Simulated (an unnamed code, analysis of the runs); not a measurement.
# Scatterers in a linear In chain, part 3 of 5

Wanted: T(E), conductance and thermopower of the chain with each of a few defects.

unnamed code; DFT PBEsol, plane waves, PAW; relaxation of a chain's period (the session's first sound run).

So far, conductance of the lead as this run defines it (G₀): step 3 (the perfect wire) 3.00.

### 5. The open system

This step: DFT PBEsol, plane waves, PAW; transmission of a junction in a chain (unnamed code).

The cell is now read as a scatterer between two semi-infinite leads, named by two sites one period apart. The scattering states in its self-consistent potential are matched to the leads' states at each energy. One point across is taken, as for a wire in vacuum.

The input, input.yaml:

```yaml
crystal:
  lattice:
    - [7.5, 0.0, 0.0]
    - [0.0, 7.5, 0.0]
    - [0.0, 0.0, 33.808056121]
  atoms:
    - { symbol: In, position: [0.5, 0.5, -1.0e-10] }
    - { symbol: In, position: [0.5, 0.5, 0.0838657509] }
    - { symbol: In, position: [0.5, 0.5, 0.1677315019] }
    - { symbol: In, position: [0.5, 0.5, 0.2515972524] }
    - { symbol: In, position: [0.5, 0.5, 0.3398953836] }
    - { symbol: Au, position: [0.5, 0.5, 0.4182247507] }
    - { symbol: In, position: [0.5, 0.5, 0.4967823588] }
    - { symbol: In, position: [0.5, 0.5, 0.5885602076] }
    - { symbol: Au, position: [0.5, 0.5, 0.6661342489] }
    - { symbol: In, position: [0.5, 0.5, 0.7484027479] }
    - { symbol: In, position: [0.5, 0.5, 0.8322684984] }
    - { symbol: In, position: [0.5, 0.5, 0.9161342489] }
kpoints:
  mp_grid: { grid: [1, 1, 4] }
scf:
  occupations: { method: fermi_dirac, width: 0.05 }
hamiltonian:
  xc: pbesol
output:
  transmission:
    e_range: [-2, 2]
    de: 0.035
    kmesh: [1, 1]
    reduced_basis: true
    leads: [[11, 0]]
  dos: { projected: true, e_range: [-4, 3] }
  write_potential: true
  write_density: true
  volumetric_format: npy
  elf: true
```

Run with:

```sh
$ dft run input.yaml --threads 4 --pin off --max-ram 8192MiB --backend cpu --events-out ev --progress --plain --runs-dir out
```

Numbers of over 12 decimals in the logs are rounded to 6 here.

What it wrote:

```text
[...]
Crystal: 12 atoms, lattice volume = 1901.703 Å³
Basis set: ecut = 420 eV, 37217 PW (Γ)
Bands: 101, of which v1, the nominal top of the filled ones, is band 84 counted from 1 (83 counted from 0)
Symmetry: 8 space group operations
[...]
k-points: 3 of 4 (time reversal used)
[...]
SCF iter   1: F=—  HF=-81252.330960 eV  |F-HF|=—  |Δ(HF+E_count)|=         —  Δρ=3.81e-3  dr2=1.57e1  ethr=1.77e-3  ⟨swp⟩=7.0  Hψ=1115  notcnv=0  defer=1
[...]
SCF iter  17: F=-81251.752095 eV  HF=-81251.752095 eV  |F-HF|=1.20e-8  |Δ(HF+E_count)|=   7.07e-9  Δρ=4.72e-7  dr2=2.06e-8  ethr=5.95e-11  ⟨swp⟩=12.0  Hψ=753  notcnv=0
SCF 1 converged in 17 iterations: F = -81251.752095 eV  dr2 = 2.06e-8
[...]
transmission: 43 of 258 steps passed
transmission: 86 of 258 steps passed
[...]
transmission: 258 of 258 steps passed
WARN: The output density's exchange-correlation potential varies sharply where the density is thin. Do not read a vacuum level from v_tot or v_xc, or from such a field of the output density. On a cell that repeats whose density bears no net charge and no dipole along the vacuum's axis use v_es (v_loc + v_h of the components); under efield.dipole_correction with no amplitude use v_es + v_field, which holds any externa [...]
SCF converged after 17 iterations
Free energy (F): -81251.752095 eV
[...]
Internal energy: -81251.499279 eV  (E = F + TS)
E sigma→0 (E₀):  -81251.625687 eV
Entropy (-TS):   -0.252816 eV (-21.068 meV/atom)
Fermi energy:    -1.073026 eV
[...]
--- Band table (eV) ---
  k-point 0: bands = [... 80 lower, -1.9868, -1.2226, -1.2226, -1.0471, -1.0471, -0.9850, -0.9850, -0.6538, ... 13 higher]
  k-point 1: bands = [... 80 lower, -1.5276, -1.2185, -1.2185, -1.0807, -1.0807, -0.9341, -0.9341, -0.7008, ... 13 higher]
  k-point 2: bands = [... 80 lower, -1.2137, -1.2137, -1.1019, -1.1019, -1.0757, -0.9830, -0.8841, -0.8841, ... 13 higher]
--- Transmission ---
  basis      : 497 plane waves across, 43 finite elements along
  points     : 1, standing for a mesh of 1 x 1
[...]
crystal 0  : In1, at the sites [11, 0], period 2.8353 Å, over 19.85 Å; its Hamiltonian steps by up to 62.1 meV: too much for a lead, lay more layers or, if its atoms are ordered, name the step of that order
[...]
filled         : 7.3 meV over the level at which it is neutral
    channels       : 3.000000e0 a spin
[...]
junction   : crystal 0 to crystal 0, 1.42 to 32.39 Å
    transmission   : 1.462875e0 a spin
    error estimate : 2.589327e-4 a spin from the reduction of the transverse basis, at the most 7.279351e-4 at 0.065000 eV
    conductance    : 2.2028e14 S/m² at 300 K (2.2172e14 on every other energy)
    error estimate : 0.7 % from the energy spacing and 0.0 % from band edges of the leads and from resonances (wavevectors taken as independent; lower de), 0.0 % from the reduction of the transverse basis, 64.3 % from the steps of its leads' Hamiltonians or their offsets (lay more layers), 3.6 % from the distance to neutral
    resistance     : 2.1190e-3 Ω µm² beyond half of each lead's own
```

Run time: 65 s. Hardware: 4 threads of Intel Xeon Platinum 8259CL at 2.50GHz (Skylake/Cascade Lake), shared host; peak memory 2.6 GiB.

This step gave:

```yaml
energy_at_zero_smearing: -81251.6257 eV
transmission_at_the_energy_nearest_the_fermi_level_one_spin: 1.463
step_of_the_lead_s_hamiltonian: 62.1 meV
conductance_of_the_junction: 1.599 G₀
```

Table of transmission, one spin by energy, zero at the Fermi level:

| energy (eV) | transmission, one spin |
| --- | --- |
| -2.00 | 0.978 |
| -1.90 | 0.923 |
| -1.79 | 0.837 |
| -1.69 | 0.686 |
| -1.58 | 0.274 |
| -1.48 | 0 |
| -1.37 | 0 |
| -1.23 | 0.916 |
| -1.12 | 0.991 |
| -1.02 | 1.000 |
| -0.92 | 0.998 |
| -0.81 | 0.994 |
| -0.70 | 0.990 |
| -0.60 | 0.987 |
| -0.49 | 0.985 |
| -0.39 | 0.983 |
| -0.28 | 0.981 |
| -0.18 | 0.990 |
| -0.07 | 1.14 |
| -0.01 | 1.46 |
| 0.07 | 2.29 |
| 0.14 | 2.93 |
| 0.17 | 2.57 |
| 0.28 | 1.63 |
| 0.38 | 1.35 |
| 0.48 | 1.27 |
| 0.59 | 1.26 |
| 0.69 | 1.29 |
| 0.80 | 1.35 |
| 0.91 | 1.45 |
| 1.01 | 1.60 |
| 1.11 | 1.82 |
| 1.22 | 2.14 |
| 1.36 | 2.68 |
| 1.47 | 2.94 |
| 1.50 | 2.94 |
| 1.57 | 2.79 |
| 1.68 | 2.36 |
| 1.78 | 1.94 |
| 1.89 | 1.64 |
| 1.99 | 1.44 |

Table of open channels of the lead, one spin by energy, zero at the Fermi level:

| energy (eV) | open channels of the lead, one spin |
| --- | --- |
| -2.00 | 1 |
| -1.90 | 1 |
| -1.79 | 1 |
| -1.69 | 1 |
| -1.58 | 1 |
| -1.48 | 0 |
| -1.37 | 0 |
| -1.23 | 1 |
| -1.12 | 1 |
| -1.02 | 1 |
| -0.92 | 1 |
| -0.81 | 1 |
| -0.70 | 1 |
| -0.60 | 1 |
| -0.49 | 1 |
| -0.39 | 1 |
| -0.28 | 1 |
| -0.18 | 3 |
| -0.07 | 3 |
| -0.01 | 3 |
| 0.07 | 3 |
| 0.17 | 3 |
| 0.28 | 3 |
| 0.38 | 3 |
| 0.48 | 3 |
| 0.59 | 3 |
| 0.69 | 3 |
| 0.80 | 3 |
| 0.91 | 3 |
| 1.01 | 3 |
| 1.11 | 3 |
| 1.22 | 3 |
| 1.36 | 3 |
| 1.47 | 3 |
| 1.57 | 3 |
| 1.68 | 3 |
| 1.78 | 3 |
| 1.89 | 3 |
| 1.99 | 3 |

Projected DOS an atom over height of the atomic layer and energy from the Fermi level. Layers: In In In In Au In In Au In In In In (hydrogen named only where alone); broadened by a Gaussian of 0.15 eV, since few k-points sample the long cell.

Ten even steps from '0' (0.1 states/eV) to '9' (11.7 states/eV), each cell a mean:
```
000101100000
000101101010
010100001010
000100001000
101101101101
112103301211
111101101211
000000000000
000000000000
000000000000
000000000000
000000000000
000000000000
000000000000
000000000000
000000000000
000000000000
000010020000
000060090000
000080060000
000050080000
000090040000
```
Columns: height of the atomic layer (Å) from 2.84 to 33.8 (not evenly spaced); rows upwards: energy from the Fermi level (eV) from -3.98 to 1.47.

Electrostatic potential energy in the ca plane at fractional y = 0.500, with atoms of In and Au within 0.2 Å of it. With pseudopotentials it is smooth inside the atoms' cores, unlike the true potential.

Values in eV, 11 rows by 16 columns, each cell a mean:
```
  3   2   2   2   2   2   2   2   3   3   2   2   2   2   2   2
  2   2   2   2   2   2   2   2   3   3   3   2   2   2   2   2
  2   2   2   1   2   2   1   1   2   3   2   1   1   1   1   1
 -3  -3   1  -4  -2   1  -5  -3   1  -2   1  -2  -5   0  -2  -5
-27 -27  -4 -31 -22  -3 -32 -22 -10 -38 -11 -21 -33  -4 -17 -35
-38 -38  -8 -42 -32  -6 -42 -32 -19 -46 -20 -31 -43  -7 -26 -45
-19 -19  -2 -22 -15  -2 -23 -15  -5 -28  -6 -14 -24  -2 -11 -26
 -1  -1   1  -1   0   1  -2  -1   2   1   2  -1  -2   1   0  -2
  2   2   2   2   2   2   1   2   3   3   3   2   1   2   1   1
  2   2   2   2   2   2   2   2   3   3   3   2   2   2   2   2
  3   3   2   2   2   2   2   2   3   3   2   2   2   2   2   2
```
Columns run along c (16.0 Å, from fractional 0.14 to 0.62 of the cell; values clipped at the 3rd and 97th percentile), rows up along a (7.5 Å). Atoms in or near the plane, at fractional coordinates: In at (0.17, 0.50), In at (0.25, 0.50), In at (0.34, 0.50), Au at (0.42, 0.50), In at (0.50, 0.50), In at (0.59, 0.50).

Valence density in the ca plane at fractional y = 0.500, with atoms of In and Au within 0.2 Å of it. It is the smooth field of the valence electrons, not physical close to the nuclei.

Ten steps, logarithmic in the rise over the least value, from '0' (0 e/Å³) to '9' (13 e/Å³), each cell a mean:
```
00000000000000000000000000000000000000000000
00000000000000000000000000000000000000000000
00000000000000000000000000000000000000000000
00000000000000000000000000000000000000000000
00000000000000000000000000000000000000000000
00000000000000000000000001100000000000000000
11221101112111001122111122221111121110011221
23443211245421112344321245643212454211123443
46775322468752223677532468874224787421235776
58996323589863224799743489986335898632247997
47886322579853224788632479985335898532236887
35664212356532113566422357763223565321124665
12332111123221111233211123432111232211112332
01111000011100000111000011111000111000001111
00000000000000000000000000000000000000000000
00000000000000000000000000000000000000000000
00000000000000000000000000000000000000000000
00000000000000000000000000000000000000000000
00000000000000000000000000000000000000000000
00000000000000000000000000000000000000000000
```
Columns run along c (16.0 Å, from fractional 0.14 to 0.62 of the cell), rows up along a (7.5 Å). Atoms in or near the plane, at fractional coordinates: In at (0.17, 0.50), In at (0.25, 0.50), In at (0.34, 0.50), Au at (0.42, 0.50), In at (0.50, 0.50), In at (0.59, 0.50).

ELF in the ca plane at fractional y = 0.500, with atoms of In and Au within 0.2 Å of it. It is the smooth field of the valence electrons, not physical close to the nuclei.

Values, 11 rows by 16 columns, each cell a mean:
```
0.01 0.01 0.01 0.01 0.01 0.00 0.00 0.00 0.01 0.02 0.01 0.00 0.00 0.00 0.00 0.00
0.14 0.14 0.09 0.14 0.12 0.06 0.07 0.04 0.04 0.08 0.04 0.04 0.07 0.05 0.06 0.05
0.34 0.34 0.24 0.35 0.30 0.20 0.26 0.18 0.16 0.21 0.16 0.18 0.25 0.18 0.23 0.22
0.34 0.34 0.38 0.33 0.35 0.37 0.31 0.29 0.30 0.35 0.30 0.30 0.31 0.36 0.35 0.29
0.23 0.23 0.36 0.21 0.25 0.39 0.21 0.25 0.36 0.54 0.36 0.26 0.21 0.41 0.30 0.19
0.13 0.13 0.33 0.09 0.17 0.37 0.09 0.17 0.38 0.67 0.39 0.18 0.08 0.40 0.24 0.04
0.27 0.27 0.37 0.26 0.29 0.40 0.26 0.28 0.35 0.47 0.35 0.28 0.26 0.41 0.33 0.25
0.37 0.37 0.35 0.36 0.36 0.33 0.32 0.28 0.27 0.31 0.26 0.29 0.32 0.32 0.34 0.29
0.29 0.29 0.19 0.30 0.25 0.15 0.20 0.13 0.11 0.17 0.11 0.13 0.19 0.13 0.17 0.16
0.09 0.09 0.05 0.09 0.07 0.04 0.04 0.02 0.03 0.06 0.03 0.02 0.04 0.03 0.03 0.03
0.00 0.00 0.00 0.00 0.00 0.00 0.00 0.00 0.00 0.01 0.00 0.00 0.00 0.00 0.00 0.00
```
Columns run along c (16.0 Å, from fractional 0.14 to 0.62 of the cell), rows up along a (7.5 Å). Atoms in or near the plane, at fractional coordinates: In at (0.17, 0.50), In at (0.25, 0.50), In at (0.34, 0.50), Au at (0.42, 0.50), In at (0.50, 0.50), In at (0.59, 0.50).

By hand: the program gives 2.2028 × 10^14 S/m² over the cell's cross-section of 56.25 Å² = 5.625 × 10^-19 m², so one cell conducts 1.239 × 10^-4 S. Divided by G0 = 2e²/h = 7.748 × 10^-5 S this is 1.60 G0, a resistance of 8.07 kΩ.

The conductance is 1.60 G₀, with 3 channels a spin open in the lead. The lead's Hamiltonian steps by 62.1 meV, which the program calls too much for a lead. The largest term of the program's error estimate is 64 %.

### 6. Landauer integrals

This step: Landauer integrals over the computed T(E), interpolated linearly between its energies (analysis of the runs above).

Conductance and thermopower are moments of T(E) over the thermal window; sliding the window along E stands for a gate that leaves T(E) rigid.

Numbers from this step:

| Item | Value |
| --- | --- |
| conductance at 300 K, interpolated from T(E) | 1.607 G₀ |
| thermopower at 300 K | -36.09 μV/K |
| Lorenz number over L0 | 1.048 |

T(E) held rigid; rough near sharp steps of T(E). The conductance at 300 K by shift of the leads' level:

| shift of the leads' level (eV) | conductance at 300 K (G₀) |
| --- | --- |
| -1.65 | 0.563 |
| -1.55 | 0.141 |
| -1.45 | 0.0100 |
| -1.40 | 0.0357 |
| -1.30 | 0.508 |
| -1.20 | 0.922 |
| -1.10 | 0.991 |
| -1.05 | 0.997 |
| -0.95 | 0.999 |
| -0.85 | 0.995 |
| -0.75 | 0.992 |
| -0.65 | 0.989 |
| -0.60 | 0.987 |
| -0.50 | 0.985 |
| -0.40 | 0.983 |
| -0.30 | 0.982 |
| -0.20 | 0.995 |
| -0.15 | 1.03 |
| -0.05 | 1.29 |
| 0.05 | 2.09 |
| 0.15 | 2.57 |
| 0.20 | 2.23 |
| 0.30 | 1.58 |
| 0.40 | 1.35 |
| 0.50 | 1.27 |
| 0.60 | 1.26 |
| 0.65 | 1.27 |
| 0.75 | 1.32 |
| 0.85 | 1.39 |
| 0.95 | 1.51 |
| 1.05 | 1.68 |
| 1.10 | 1.80 |
| 1.20 | 2.08 |
| 1.30 | 2.44 |
| 1.40 | 2.78 |
| 1.45 | 2.88 |
| 1.55 | 2.82 |
| 1.65 | 2.47 |

T(E) held rigid; rough near sharp steps of T(E). The thermopower at 300 K by shift of the leads' level:

shift of the leads' level (eV), thermopower at 300 K (μV/K) and a bar from the least value:
```
    -1.65         43 ######################
    -1.55        175 ##############################
    -1.40       -316 
    -1.30        -92 ##############
    -1.20        -14 ##################
    -1.10         -2 ###################
    -0.95          0 ###################
    -0.85          0 ###################
    -0.75          0 ###################
    -0.65          0 ###################
    -0.50          0 ###################
    -0.40          0 ###################
    -0.30          0 ###################
    -0.15         -9 ###################
    -0.05        -27 ##################
     0.05        -33 #################
     0.15          9 ####################
     0.30         19 ####################
     0.40          7 ####################
     0.50          2 ###################
     0.65         -2 ###################
     0.75         -3 ###################
     0.85         -5 ###################
     0.95         -7 ###################
     1.10        -10 ###################
     1.20        -12 ###################
     1.30        -11 ###################
     1.40         -7 ###################
     1.55          6 ####################
     1.65         12 ####################
```

The two levels move by half the bias each and T(E) is held rigid. Current from the zero-bias T(E) against bias:

| bias (V) | current from the zero-bias T(E) (μA) |
| --- | --- |
| 0.000 | 0 |
| 0.100 | 12.7 |
| 0.200 | 26.3 |
| 0.300 | 40.5 |
| 0.400 | 53.8 |
| 0.500 | 65.5 |
| 0.600 | 75.9 |
| 0.700 | 85.5 |
| 0.800 | 94.7 |
| 0.900 | 104 |
| 1.000 | 112 |
| 1.100 | 121 |
| 1.200 | 130 |
| 1.300 | 139 |
| 1.400 | 147 |
| 1.500 | 156 |
| 1.600 | 165 |
| 1.700 | 174 |
| 1.800 | 184 |
| 1.900 | 193 |
| 2.000 | 203 |

By hand, Mott's formula: S = −(π²k²T/3e) d ln T/dE, and π²k²T/3e = 7.33 μV/K × eV at 300 K. The computed T is 1.14 at -0.075 eV and 2.29 at +0.065 eV, so d ln T/dE ≈ 4.99 per eV and S ≈ -36.6 μV/K, against -36.1 from the integrals.

The thermopower is -36.1 μV/K. The Lorenz ratio is 1.05, where the Wiedemann-Franz law gives 1. Moving the level by up to 0.1 eV either way gives -36 to -15 μV/K.

### 7. Transmission

This step: DFT PBEsol, plane waves, PAW; transmission of a junction in a chain (unnamed code).

System of this step: linear In chain, one atom moved sideways, not relaxed. The cell holds 12 atoms: 12 In. Its edges and angles: a = 7.500 Å, b = 7.500 Å, c = 34.024 Å, α = 90.0°, β = 90.0°, γ = 90.0°. Regions: held atoms, 8 atoms (8 In); free atoms, 4 atoms (4 In). Vacuum lies along a and b. The structure's axis is c.

The transmission is computed for this geometry in the same way.

The input, input.yaml:

```yaml
crystal:
  lattice:
    - [7.5, 0.0, 0.0]
    - [0.0, 7.5, 0.0]
    - [0.0, 0.0, 34.024056121]
  atoms:
    - { symbol: In, position: [0.5, 0.5, 0.0] }
    - { symbol: In, position: [0.5, 0.5, 0.083333333] }
    - { symbol: In, position: [0.5, 0.5, 0.166666667] }
    - { symbol: In, position: [0.5, 0.5, 0.25] }
    - { symbol: In, position: [0.5, 0.5, 0.333333333] }
    - { symbol: In, position: [0.5, 0.5, 0.416666667] }
    - { symbol: In, position: [0.66, 0.5, 0.5] }
    - { symbol: In, position: [0.5, 0.5, 0.583333333] }
    - { symbol: In, position: [0.5, 0.5, 0.666666667] }
    - { symbol: In, position: [0.5, 0.5, 0.75] }
    - { symbol: In, position: [0.5, 0.5, 0.833333333] }
    - { symbol: In, position: [0.5, 0.5, 0.916666667] }
kpoints:
  mp_grid: { grid: [1, 1, 4] }
scf:
  occupations: { method: fermi_dirac, width: 0.05 }
hamiltonian:
  xc: pbesol
output:
  transmission:
    e_range: [-2, 2]
    de: 0.035
    kmesh: [1, 1]
    reduced_basis: true
    leads: [[11, 0]]
  dos: { projected: true, e_range: [-4, 3] }
  write_potential: true
  write_density: true
  volumetric_format: npy
```

What it wrote:

```text
[...]
Crystal: 12 atoms, lattice volume = 1913.853 Å³
Basis set: ecut = 420 eV, 37457 PW (Γ)
Bands: 94, of which v1, the nominal top of the filled ones, is band 78 counted from 1 (77 counted from 0)
Symmetry: 4 space group operations
[...]
k-points: 3 of 4
[...]
SCF iter   1: F=—  HF=-66287.258477 eV  |F-HF|=—  |Δ(HF+E_count)|=         —  Δρ=1.84e-3  dr2=4.62e-1  ethr=1.77e-3  ⟨swp⟩=5.0  Hψ=944  notcnv=0
[...]
SCF iter  10: F=-66287.228972 eV  HF=-66287.228972 eV  |F-HF|=3.02e-8  |Δ(HF+E_count)|=   4.73e-8  Δρ=1.20e-6  dr2=7.78e-8  ethr=6.41e-11  ⟨swp⟩=11.0  Hψ=707  notcnv=0
SCF 1 converged in 10 iterations: F = -66287.228972 eV  dr2 = 7.78e-8
[...]
transmission: 43 of 258 steps passed
transmission: 86 of 258 steps passed
[...]
transmission: 258 of 258 steps passed
[...]
SCF converged after 10 iterations
Free energy (F): -66287.228972 eV
[...]
Internal energy: -66287.001900 eV  (E = F + TS)
E sigma→0 (E₀):  -66287.115436 eV
Entropy (-TS):   -0.227072 eV (-18.923 meV/atom)
Fermi energy:    -1.186438 eV
[...]
--- Band table (eV) ---
  k-point 0: bands = [... 74 lower, -1.3778, -1.3048, -1.2836, -1.2397, -1.2162, -0.9979, -0.9624, -0.8151, ... 12 higher]
  k-point 1: bands = [... 74 lower, -1.3691, -1.3552, -1.2924, -1.2104, -1.1459, -1.1226, -0.9243, -0.8080, ... 12 higher]
  k-point 2: bands = [... 74 lower, -1.3505, -1.3463, -1.3289, -1.2435, -1.0830, -1.0680, -1.0192, -0.8925, ... 12 higher]
--- Transmission ---
  basis      : 497 plane waves across, 43 finite elements along
  points     : 1, standing for a mesh of 1 x 1
[...]
filled         : 11.4 meV over the level at which it is neutral
    channels       : 3.000000e0 a spin
[...]
junction   : crystal 0 to crystal 0, 1.42 to 32.61 Å
    transmission   : 2.281886e0 a spin
[...]
conductance    : 3.1248e14 S/m² at 300 K (3.1240e14 on every other energy)
[...]
resistance     : 7.7956e-4 Ω µm² beyond half of each lead's own
```

Elapsed: 40 s, on 4 threads; peak memory 2.4 GiB.

Numbers from this step:

```
energy at zero smearing                                      : -66287.1154 eV
transmission at the energy nearest the Fermi level, one spin : 2.282
step of the lead's Hamiltonian                               : 3.8 meV
conductance of the junction                                  : 2.269 G₀
```

The transmission, one spin by energy, zero at the Fermi level:

energy (eV), transmission, one spin and a bar:
```
    -2.00       0.61 #######
    -1.90       0.59 ######
    -1.79       0.55 ######
    -1.69       0.49 #####
    -1.58       0.26 ###
    -1.48       0.00 
    -1.37       0.00 
    -1.23       0.65 #######
    -1.12       0.64 #######
    -1.02       0.61 #######
    -0.92       0.59 ######
    -0.81       0.57 ######
    -0.70       0.55 ######
    -0.60       0.52 ######
    -0.49       0.49 #####
    -0.39       0.46 #####
    -0.28       0.42 #####
    -0.18       1.41 ###############
    -0.07       2.21 ########################
    -0.01       2.28 #########################
     0.07       2.29 #########################
     0.17       2.29 #########################
     0.28       2.33 #########################
     0.38       2.40 ##########################
     0.48       2.48 ###########################
     0.59       2.55 ############################
     0.69       2.62 ############################
     0.80       2.68 #############################
     0.91       2.72 ##############################
     1.01       2.75 ##############################
     1.11       2.76 ##############################
     1.22       2.75 ##############################
     1.36       2.71 #############################
     1.47       2.66 #############################
     1.57       2.59 ############################
     1.68       2.49 ###########################
     1.78       2.39 ##########################
     1.89       2.27 #########################
     1.99       2.15 #######################
```

Table of open channels of the lead, one spin by energy, zero at the Fermi level:

(Unchanged from step 5.)

Projected DOS an atom over height of the atomic layer and energy from the Fermi level. Layers: In In In In In In In In In In In In (hydrogen named only where alone); broadened by a Gaussian of 0.15 eV, since few k-points sample the long cell.

Ten even steps from '0' (0.07 states/eV) to '9' (2.36 states/eV), each cell a mean:
```
333333633333
343434643434
433434543433
545445654454
456456665465
777798589777
999997679999
333333333333
000000000000
000000100000
000001110000
000000000000
000000000000
000000100000
000000000000
000000000000
000000100000
000000000000
000000000000
000001110000
000000000000
000000000000
```
Columns: height of the atomic layer (Å) from 0 to 31.2; rows upwards: energy from the Fermi level (eV) from -3.98 to 1.47.

The conductance is 2.27 G₀, with 3 channels a spin open in the lead. The lead's Hamiltonian steps by 3.8 meV, which the program lets pass, though it counts in the error estimate.

[end of part 3 of 5]

[Logs are printed without paths, hosts, clocks, repeated set-up lines and the standing remarks that a program may print on its own settings, such as how far it seeks lower states.]

[Hosts, paths, dates, database ids (printed as entryN), source tags and the programs' standing remarks are cut or masked in the printed files.]
